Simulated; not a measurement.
# Offsets and T(E) for GaN/AlN, part 3 of 3

Is the second crystal in GaN/AlN a barrier for electrons, for holes, or both? The lead is GaN zinc blende(001) and the layer set into it AlN zinc blende(001), on a common net of side 3.217 Å (+0.0 % and +3.4 % against typed lattice constants near PBE's). Layer spacings come from each crystal relaxed along the normal on that net, and the joins take bond lengths estimated from both crystals. The first steps treat the bulk crystals alone. A measured valence offset exists (0.60 eV, GaN higher) and is compared at the end.

PBE DFT, plane waves, PAW files (the session's first sound run).

So far. Step 12 (Transmission through the layer, stack GaN 16 / AlN 14 …): At the listed wavevectors the lead's channels close after +0.06 eV and open again at +1.62 eV (grid energies). At +1.82 eV, 0.2 eV over the upper of these grid energies, the mean transmission is 0.0028, and at -0.14 eV it is 0.017. In the worse lead the potential repeats within 1.4 meV, which the program lets pass.

## 13. Transmission through the layer, stack GaN 16 / AlN 16, barrier thickness 16.99 Å

System of this step: GaN (16) / AlN (16). The cell holds 32 atoms: 8 Ga, 16 N and 8 Al. Its edges and angles: a = 3.217 Å, b = 3.217 Å, c = 35.125 Å, α = 90.0°, β = 90.0°, γ = 90.0°. Regions: 0: GaN, 16 atoms (8 Ga and 8 N); 1: AlN, 16 atoms (8 Al and 8 N). The structure's axis is c.

Contents of input.yaml:

```yaml
crystal:
  lattice:
    - [3.2173358544, 0.0, 0.0]
    - [0.0, 3.2173358544, 0.0]
    - [0.0, 0.0, 35.1254539426]
  atoms:
    - { symbol: Ga, position: [0.0, 0.0, 0.0] }
    - { symbol: "N", position: [0.5, 0.0, 0.032361887] }
    - { symbol: Ga, position: [0.5, 0.5, 0.0647237739] }
    - { symbol: "N", position: [0.0, 0.5, 0.0970856609] }
    - { symbol: Ga, position: [0.0, 0.0, 0.1294475478] }
    - { symbol: "N", position: [0.5, 0.0, 0.1618094348] }
    - { symbol: Ga, position: [0.5, 0.5, 0.1941713217] }
    - { symbol: "N", position: [0.0, 0.5, 0.2265332087] }
    - { symbol: Ga, position: [0.0, 0.0, 0.2588950956] }
    - { symbol: "N", position: [0.5, 0.0, 0.2912569826] }
    - { symbol: Ga, position: [0.5, 0.5, 0.3236188695] }
    - { symbol: "N", position: [0.0, 0.5, 0.3559807565] }
    - { symbol: Ga, position: [0.0, 0.0, 0.3883426434] }
    - { symbol: "N", position: [0.5, 0.0, 0.4207045304] }
    - { symbol: Ga, position: [0.5, 0.5, 0.4530664173] }
    - { symbol: "N", position: [0.0, 0.5, 0.4854283043] }
    - { symbol: Al, position: [0.0, 0.0, 0.516437836] }
    - { symbol: "N", position: [0.5, 0.0, 0.5465743465] }
    - { symbol: Al, position: [0.5, 0.5, 0.5767108571] }
    - { symbol: "N", position: [0.0, 0.5, 0.6068473676] }
    - { symbol: Al, position: [0.0, 0.0, 0.6369838782] }
    - { symbol: "N", position: [0.5, 0.0, 0.6671203887] }
    - { symbol: Al, position: [0.5, 0.5, 0.6972568993] }
    - { symbol: "N", position: [0.0, 0.5, 0.7273934098] }
    - { symbol: Al, position: [0.0, 0.0, 0.7575299204] }
    - { symbol: "N", position: [0.5, 0.0, 0.7876664309] }
    - { symbol: Al, position: [0.5, 0.5, 0.8178029415] }
    - { symbol: "N", position: [0.0, 0.5, 0.847939452] }
    - { symbol: Al, position: [0.0, 0.0, 0.8780759626] }
    - { symbol: "N", position: [0.5, 0.0, 0.9082124731] }
    - { symbol: Al, position: [0.5, 0.5, 0.9383489837] }
    - { symbol: "N", position: [0.0, 0.5, 0.9684854942] }
kpoints:
  mp_grid: { grid: [8, 8, 1] }
scf:
  occupations: { method: fixed }
  max_iter: 120
hamiltonian:
  xc: pbe
output:
  eigenvalues: true
  dos: { projected: true, e_range: [-5, 7], de: 0.05 }
  transmission:
    leads: [[7, 9]]
    kpoints: [[0.0, 0.0]]
    e_range: [-1.5, 3.5]
    de: 0.06
  write_potential: true
  write_density: true
  volumetric_format: npy
checkpoint:
  write: b16.run
  compress: false
  write_wavefunctions: false
```

Run with:

```sh
$ dft run input.yaml --threads 8 --pin off --max-ram 20480MiB --backend cpu --events-out ev --progress --plain --runs-dir out
```

Run time: 24 s. Hardware: 8 threads of Arm Neoverse V2, shared host; peak memory 2.5 GiB.

At the listed wavevectors the lead's channels close after +0.06 eV and open again at +1.62 eV (grid energies). At +1.82 eV, 0.2 eV over the upper of these grid energies, the mean transmission is 0.0011, and at -0.14 eV it is 0.0080. In the worse lead the potential repeats within 1.3 meV, which the program lets pass.

## 14. Side by side

Times are for 8 threads of Arm Neoverse V2, shared host. Results by setting:

```
no.  barrier thickness (Å)  potential step in the lower lead (meV)   time  memory (GiB)
  1                   2.17                                     1.6  9.9 s           1.3
  2                   4.28                                     1.9  9.3 s           1.3
  3                    6.4                                     1.7   15 s           1.6
  4                   8.52                                     1.6   13 s           1.7
  5                  10.63                                     1.5   20 s           2.0
  6                  12.75                                     1.5   17 s           2.0
  7                  14.87                                     1.4   27 s           2.5
  8                  16.99                                     1.3   24 s           2.5
```

The runs together. Table of transmission, mean over the listed wavevectors by energy, zero at the highest filled level on the SCF mesh:

```csv
energy (eV),2.17,4.28,8.52,10.63,14.87,16.99
-1.5000,2.29,2.21,2.35,2.56,2.14,2.27
-1.2600,2.23,1.80,2.66,2.25,2.41,2.65
-1.1400,2.20,1.60,2.07,2.67,1.95,1.86
-1.0200,2.16,1.43,1.09,1.34,2.85,2.38
-0.7800,2.06,1.15,0.442,0.332,0.264,0.271
-0.4800,1.87,0.889,0.263,0.159,0.0620,0.0391
-0.2400,1.58,0.710,0.186,0.0958,0.0250,0.0127
0.0000,0.831,0.393,0.0788,0.0345,0.00666,0.00292
0.2400,0,0,0,0,0,0
0.4800,0,0,0,0,0,0
0.7200,0,0,0,0,0,0
1.0200,0,0,0,0,0,0
1.2600,0,0,0,0,0,0
1.5000,0,0,0,0,0,0
1.7400,0.634,0.247,0.0324,0.0114,0.00161,6.3e-4
1.9800,0.798,0.455,0.0883,0.0340,0.00551,0.00237
2.2200,0.849,0.561,0.146,0.0618,0.0120,0.00605
2.5200,0.880,0.647,0.236,0.110,0.00370,0.00701
2.7600,0.892,0.700,0.00903,0.238,0.0956,0.0548
2.8800,0.894,0.723,0.377,0.287,0.155,0.107
3.0000,0.891,0.743,0.444,0.365,0.262,0.256
3.2400,0.715,0.784,0.591,0.611,0.708,0.891
```

## 15. Band offsets

This step: Band offsets by the line-up of averaged potentials, PBE DFT, plane waves, PAW files.

The middles of both crystals in the thickest stack are taken as bulk-like. The averaged potential there ties each bulk run's band edges to one scale.

Contents of align.yaml:

```yaml
offset:
  left: { bulk: { run: GaN.run }, window: [6.228, 10.775], period: 2.2735 }
  right: { bulk: { run: AlN.run }, window: [23.986, 28.221], period: 2.1171 }
  interface: { run: b16.run, axis: 3 }
```

Run with:

```sh
$ dft align-bands align.yaml -- --threads 8 --pin off
```

The job ended after 0.07 s (8 threads).

Numbers from this step:

| Item | Value |
| --- | --- |
| valence-band offset | -0.7233 eV |
| conduction-band offset | 0.7028 eV |
| line-up of the mean potentials | -0.06362 eV |
| climb of the potential across the left window | 0.001719 eV |
| climb of the potential across the right window | 0.002206 eV |

The valence offset is -0.72 eV. Inside the windows the averaged potential varies by 0.0022 eV at most, within the program's limit of 0.03 eV. By hand: the valence edge lies +4.103 eV from the mean potential in the first crystal and +3.443 eV in the second, and the means differ by -0.064 eV across the join, so the offset is (+3.443) − (+4.103) + (-0.064) = -0.723 eV.

## 16. The alignment as a diagram

This step: Band alignment, PBE DFT, plane waves, PAW files.

No new run: the edges on one scale.

The band alignment (eV, zero at the valence edge of the left side):

|  | conduction bottom | valence top |
| --- | --- | --- |
| GaN (PBE) | 1.54 | 0.00 |
| AlN (PBE) | 2.24 | -0.72 |

## 17. Relaxation

This step: PBE DFT, plane waves, PAW files.

The stack is relaxed at a fixed cell, since the spacings at the joins were only estimated. The total length stays as laid. The atoms in the middle of the lead are held.

input.yaml, as its differences from that of step 13:

```diff
@@ -46,15 +46,7 @@
 output:
-  eigenvalues: true
-  dos: { projected: true, e_range: [-5, 7], de: 0.05 }
-  transmission:
-    leads: [[7, 9]]
-    kpoints: [[0.0, 0.0]]
-    e_range: [-1.5, 3.5]
-    de: 0.06
-  write_potential: true
-  write_density: true
-  volumetric_format: npy
-checkpoint:
-  write: b16.run
-  compress: false
-  write_wavefunctions: false
+  eigenvalues: false
+  forces: true
+relax:
+  f_tol: 0.03
+  max_steps: 40
+  constraints: [{ sites: [2, 3, 4, 5, 6, 7, 8, 9, 10, 11, 12, 13] }]
```

Run with:

```sh
$ dft run input.yaml --threads 8 --pin off --max-ram 20480MiB --backend cpu --events-out ev --progress --plain --runs-dir out
```

Wall time 37 s (8 threads); peak memory 2.3 GiB; 4.8 min of CPU time.

Step by step:

```
step  energy less that of the first step (eV)  largest force component (eV/Å)
   1                                   0.0000                          0.6004
   2                                  -0.0186                          0.2732
   3                                  -0.0228                          0.0028
   4                                  -0.0228                          0.0031
```

Forces are held to the 4 operations that the run works with; a distortion that breaks them can't arise in this run.

The atoms that moved most (Å):

```
atom     dx     dy      dz  length
 N32  0.000  0.000  -0.042   0.042
 N18  0.000  0.000  -0.029   0.029
Al19  0.000  0.000  -0.028   0.028
Al31  0.000  0.000  -0.028   0.028
Al17  0.000  0.000  -0.028   0.028
 N20  0.000  0.000  -0.028   0.028
Al21  0.000  0.000  -0.027   0.027
 N22  0.000  0.000  -0.027   0.027
```

The relaxed structure:

```xyz
32
Lattice="3.2173 0.0000 0.0000 0.0000 3.2173 0.0000 0.0000 0.0000 35.1255" Properties=species:S:1:pos:R:3 pbc="T T T"
Ga    0.0000    0.0000   -0.0010
N     1.6087    0.0000    1.1376
Ga    1.6087    1.6087    2.2735
N     0.0000    1.6087    3.4102
Ga    0.0000    0.0000    4.5469
N     1.6087    0.0000    5.6836
Ga    1.6087    1.6087    6.8204
N     0.0000    1.6087    7.9571
Ga    0.0000    0.0000    9.0938
N     1.6087    0.0000   10.2305
Ga    1.6087    1.6087   11.3673
N     0.0000    1.6087   12.5040
Ga    0.0000    0.0000   13.6407
N     1.6087    0.0000   14.7774
Ga    1.6087    1.6087   15.9174
N     0.0000    1.6087   17.0661
Al    0.0000    0.0000   18.1124
N     1.6087    0.0000   19.1695
Al    1.6087    1.6087   20.2289
N     0.0000    1.6087   21.2882
Al    0.0000    0.0000   22.3472
N     1.6087    0.0000   23.4062
Al    1.6087    1.6087   24.4652
N     0.0000    1.6087   25.5240
Al    0.0000    0.0000   26.5828
N     1.6087    0.0000   27.6415
Al    1.6087    1.6087   28.7001
N     0.0000    1.6087   29.7586
Al    0.0000    0.0000   30.8172
N     1.6087    0.0000   31.8757
Al    1.6087    1.6087   32.9318
N     0.0000    1.6087   33.9769
```

This step gave:

- free energy: -40736.6701 eV
- Fermi energy: 8.153 eV

The largest force component on a free atom ends at 0.0031 eV/Å.

## 18. T(E) with relaxed joins, stack GaN 16 / AlN 16, barrier thickness 16.99 Å

This step: PBE DFT, plane waves, PAW files; ballistic transmission by layer matching, the first crystal as both leads.

T(E) again on the relaxed positions.

Contents of input.yaml:

```yaml
crystal:
  lattice:
    - [3.2173358544, 0.0, 0.0]
    - [0.0, 3.2173358544, 0.0]
    - [0.0, 0.0, 35.1254539426]
  atoms:
    - { symbol: Ga, position: [0.0, 0.0, -2.94869e-05] }
    - { symbol: "N", position: [0.5, 0.0, 0.0323857479] }
    - { symbol: Ga, position: [0.5, 0.5, 0.0647237739] }
    - { symbol: "N", position: [0.0, 0.5, 0.0970856609] }
    - { symbol: Ga, position: [0.0, 0.0, 0.1294475478] }
    - { symbol: "N", position: [0.5, 0.0, 0.1618094348] }
    - { symbol: Ga, position: [0.5, 0.5, 0.1941713217] }
    - { symbol: "N", position: [0.0, 0.5, 0.2265332087] }
    - { symbol: Ga, position: [0.0, 0.0, 0.2588950956] }
    - { symbol: "N", position: [0.5, 0.0, 0.2912569826] }
    - { symbol: Ga, position: [0.5, 0.5, 0.3236188695] }
    - { symbol: "N", position: [0.0, 0.5, 0.3559807565] }
    - { symbol: Ga, position: [0.0, 0.0, 0.3883426434] }
    - { symbol: "N", position: [0.5, 0.0, 0.4207045304] }
    - { symbol: Ga, position: [0.5, 0.5, 0.4531585582] }
    - { symbol: "N", position: [0.0, 0.5, 0.4858622294] }
    - { symbol: Al, position: [0.0, 0.0, 0.5156477167] }
    - { symbol: "N", position: [0.5, 0.0, 0.5457448116] }
    - { symbol: Al, position: [0.5, 0.5, 0.5759054966] }
    - { symbol: "N", position: [0.0, 0.5, 0.6060607096] }
    - { symbol: Al, position: [0.0, 0.0, 0.6362109105] }
    - { symbol: "N", position: [0.5, 0.0, 0.6663611827] }
    - { symbol: Al, position: [0.5, 0.5, 0.6965084328] }
    - { symbol: "N", position: [0.0, 0.5, 0.7266531396] }
    - { symbol: Al, position: [0.0, 0.0, 0.7567962977] }
    - { symbol: "N", position: [0.5, 0.0, 0.7869362003] }
    - { symbol: Al, position: [0.5, 0.5, 0.8170754754] }
    - { symbol: "N", position: [0.0, 0.5, 0.847210284] }
    - { symbol: Al, position: [0.0, 0.0, 0.8773455907] }
    - { symbol: "N", position: [0.5, 0.0, 0.907481457] }
    - { symbol: Al, position: [0.5, 0.5, 0.937548257] }
    - { symbol: "N", position: [0.0, 0.5, 0.9673019883] }
kpoints:
  mp_grid: { grid: [8, 8, 1] }
scf:
  occupations: { method: fixed }
  max_iter: 120
hamiltonian:
  xc: pbe
output:
  eigenvalues: true
  transmission:
    leads: [[7, 9]]
    kpoints: [[0.0, 0.0]]
    e_range: [-1.5, 3.5]
    de: 0.06
  write_potential: true
  write_density: true
  volumetric_format: npy
checkpoint:
  write: relaxed.run
  compress: false
  write_wavefunctions: false
```

The job ended after 22 s (8 threads; peak memory 2.5 GiB; 2.8 min of CPU time).

Numbers from this step:

| Property | Result |
| --- | --- |
| gap on the k-mesh | 1.917 eV |
| potential step in the lower lead | 0.4 meV |

One spin. The transmission, mean over the listed wavevectors by energy, zero at the highest filled level on the SCF mesh:

```
energy (eV)  transmission, mean over the listed wavevectors
      -1.50                                            2.69
      -1.44                                            2.81
      -1.32                                            2.53
      -1.14                                            2.19
      -1.02                                            2.68
      -0.96                                            2.25
      -0.84                                            2.06
      -0.78                                            2.99
      -0.66                                           0.641
      -0.48                                           0.169
      -0.30                                          0.0554
      -0.12                                          0.0204
       0.00                                         0.00786
       0.06                                         0.00199
       0.24                                               0
       0.36                                               0
       0.54                                               0
       0.72                                               0
       0.90                                               0
       1.08                                               0
       1.26                                               0
       1.44                                               0
       1.62                                          8.8e-6
       1.74                                          4.0e-4
       1.92                                         0.00105
       2.10                                         0.00196
       2.28                                         0.00346
       2.46                                         0.00638
       2.64                                          0.0154
       2.82                                          0.0177
       2.94                                          0.0346
       3.12                                          0.0233
       3.30                                           0.402
       3.48                                            1.46
```

At the listed wavevectors the lead's channels close after +0.06 eV and open again at +1.62 eV (grid energies). At +1.82 eV, 0.2 eV over the upper of these grid energies, the mean transmission is 6.7e-4, and at -0.14 eV it is 0.023. In the worse lead the potential repeats within 0.4 meV, which the program lets pass.

## 19. Band offsets on the relaxed joins

This step: Band offsets by the line-up of averaged potentials, PBE DFT, plane waves, PAW files.

The spacings at the joins set the interface dipole, so the alignment is repeated on the relaxed stack.

Contents of align.yaml:

```yaml
offset:
  left: { bulk: { run: GaN.run }, window: [6.228, 10.775], period: 2.2735 }
  right: { bulk: { run: AlN.run }, window: [23.986, 28.221], period: 2.1171 }
  interface: { run: relaxed.run, axis: 3 }
```

Run with:

```sh
$ dft align-bands align.yaml -- --threads 8 --pin off
```

Elapsed: 0.07 s, on 8 threads.

Numbers from this step:

| Quantity | Value |
| --- | --- |
| valence-band offset | -0.5077 eV |
| conduction-band offset | 0.9184 eV |
| line-up of the mean potentials | 0.1520 eV |
| climb of the potential across the left window | -2.39e-4 eV |
| climb of the potential across the right window | -0.002917 eV |

The valence offset is -0.51 eV. Inside the windows the averaged potential varies by 0.0031 eV at most, within the program's limit of 0.03 eV. By hand: the valence edge lies +4.103 eV from the mean potential in the first crystal and +3.443 eV in the second, and the means differ by +0.152 eV across the join, so the offset is (+3.443) − (+4.103) + (+0.152) = -0.508 eV.

## 20. The same cell, other settings

This step: PBE DFT, plane waves, PAW files; ballistic transmission by layer matching, the first crystal as both leads; changed: output.transmission.kpoints = null, output.transmission.kmesh = [8, 8, 1].

System of this step: GaN (16) / AlN (2). The cell holds 18 atoms: 8 Ga, 9 N and 1 Al. Its edges and angles: a = 3.217 Å, b = 3.217 Å, c = 20.433 Å, α = 85.5°, β = 85.5°, γ = 90.0°. Regions: 0: GaN, 16 atoms (8 Ga and 8 N); 1: AlN, 2 atoms (1 Al and 1 N). The structure's axis is c.

This run repeats an earlier one, its twin (the barrier run, GaN 16 / AlN 2), with two settings changed (output.transmission.kpoints, output.transmission.kmesh; files written aside). The setting was drawn as a possible misstep, on purpose. Where the input is shown as a difference, that is against the step before, not the twin.

Contents of input.yaml:

```yaml
crystal:
  lattice:
    - [3.2173358544, 0.0, 0.0]
    - [0.0, 3.2173358544, 0.0]
    - [1.6086679272, 1.6086679272, 20.3056333554]
  atoms:
    - { symbol: Ga, position: [0.0, 0.0, 0.0] }
    - { symbol: "N", position: [0.4720095909, -0.0279904091, 0.0559808182] }
    - { symbol: Ga, position: [0.4440191818, 0.4440191818, 0.1119616364] }
    - { symbol: "N", position: [-0.0839712273, 0.4160287727, 0.1679424546] }
    - { symbol: Ga, position: [-0.1119616364, -0.1119616364, 0.2239232729] }
    - { symbol: "N", position: [0.3600479545, -0.1399520455, 0.2799040911] }
    - { symbol: Ga, position: [0.3320575454, 0.3320575454, 0.3358849093] }
    - { symbol: "N", position: [-0.1959328638, 0.3040671362, 0.3918657275] }
    - { symbol: Ga, position: [-0.2239232729, -0.2239232729, 0.4478465457] }
    - { symbol: "N", position: [0.248086318, -0.251913682, 0.5038273639] }
    - { symbol: Ga, position: [0.2200959089, 0.2200959089, 0.5598081821] }
    - { symbol: "N", position: [-0.3078945002, 0.1921054998, 0.6157890004] }
    - { symbol: Ga, position: [-0.3358849093, -0.3358849093, 0.6717698186] }
    - { symbol: "N", position: [0.1361246816, -0.3638753184, 0.7277506368] }
    - { symbol: Ga, position: [0.1081342725, 0.1081342725, 0.783731455] }
    - { symbol: "N", position: [-0.4198561366, 0.0801438634, 0.8397122732] }
    - { symbol: Al, position: [-0.446676868, -0.446676868, 0.8933537361] }
    - { symbol: "N", position: [0.0272574931, -0.4727425069, 0.9454850139] }
kpoints:
  mp_grid: { grid: [8, 8, 1] }
scf:
  occupations: { method: fixed }
  max_iter: 120
hamiltonian:
  xc: pbe
output:
  eigenvalues: true
  transmission: { leads: [[7, 9]], e_range: [-1.5, 3.5], de: 0.06, kmesh: [8, 8, 1] }
  write_potential: true
  write_density: true
  volumetric_format: npy
```

Run with:

```sh
$ dft run input.yaml --threads 8 --pin off --max-ram 20480MiB --backend cpu --events-out ev --progress --plain --runs-dir out
```

The job ended after 0.02 s (8 threads; peak memory 0.022 GiB).

The program refused the input before any cycle.

The program's message: “Error: YAML parse error: error: line 34 column 68: invalid length 3, expected a tuple of size 2”

The change that led to it: output.transmission.kpoints = null and output.transmission.kmesh = [8, 8, 1].

## 21. What came out

```yaml
valence_band_offset_barrier_less_lead: -0.723 eV
conduction_band_offset_barrier_less_lead: 0.703 eV
valence_band_offset_relaxed_joins: -0.508 eV
conduction_band_offset_relaxed_joins: 0.918 eV
```

In words: On joins as laid the valence offset is -0.72 eV and the conduction offset +0.70 eV. The second crystal's gap straddles the lead's (type I), so it is a barrier for electrons and for holes. Relaxing the joins moves the cell's gap from 1.91 to 1.92 eV. The offsets join the lowest edges, whatever their valley, so carriers of one wavevector can meet a higher barrier. On relaxed joins the offsets are -0.51 and +0.92 eV, of the same type. Experiment puts the valence edge of GaN 0.60 ± 0.24 eV above that of AlN (photoemission on the polar wurtzite face, quoted from earlier work; Band offsets of non-polar A-plane GaN/AlN and AlN/GaN heterostructures measured by X-ray photoemission spectroscopy, 2014). This run gives +0.51 eV, within 0.1 eV of it. Strain and layer thickness needn't match the sample's. A semilocal functional narrows gaps, and that error enters the offsets. The transmission is the mean over the listed wavevectors alone, without spin-orbit coupling.

[Logs are printed without paths, hosts, clocks, repeated set-up lines and the standing remarks that a program may print on its own settings, such as how far it seeks lower states.]

[Hosts, paths, dates, database ids (printed as entryN), source tags and the programs' standing remarks are cut or masked in the printed files.]
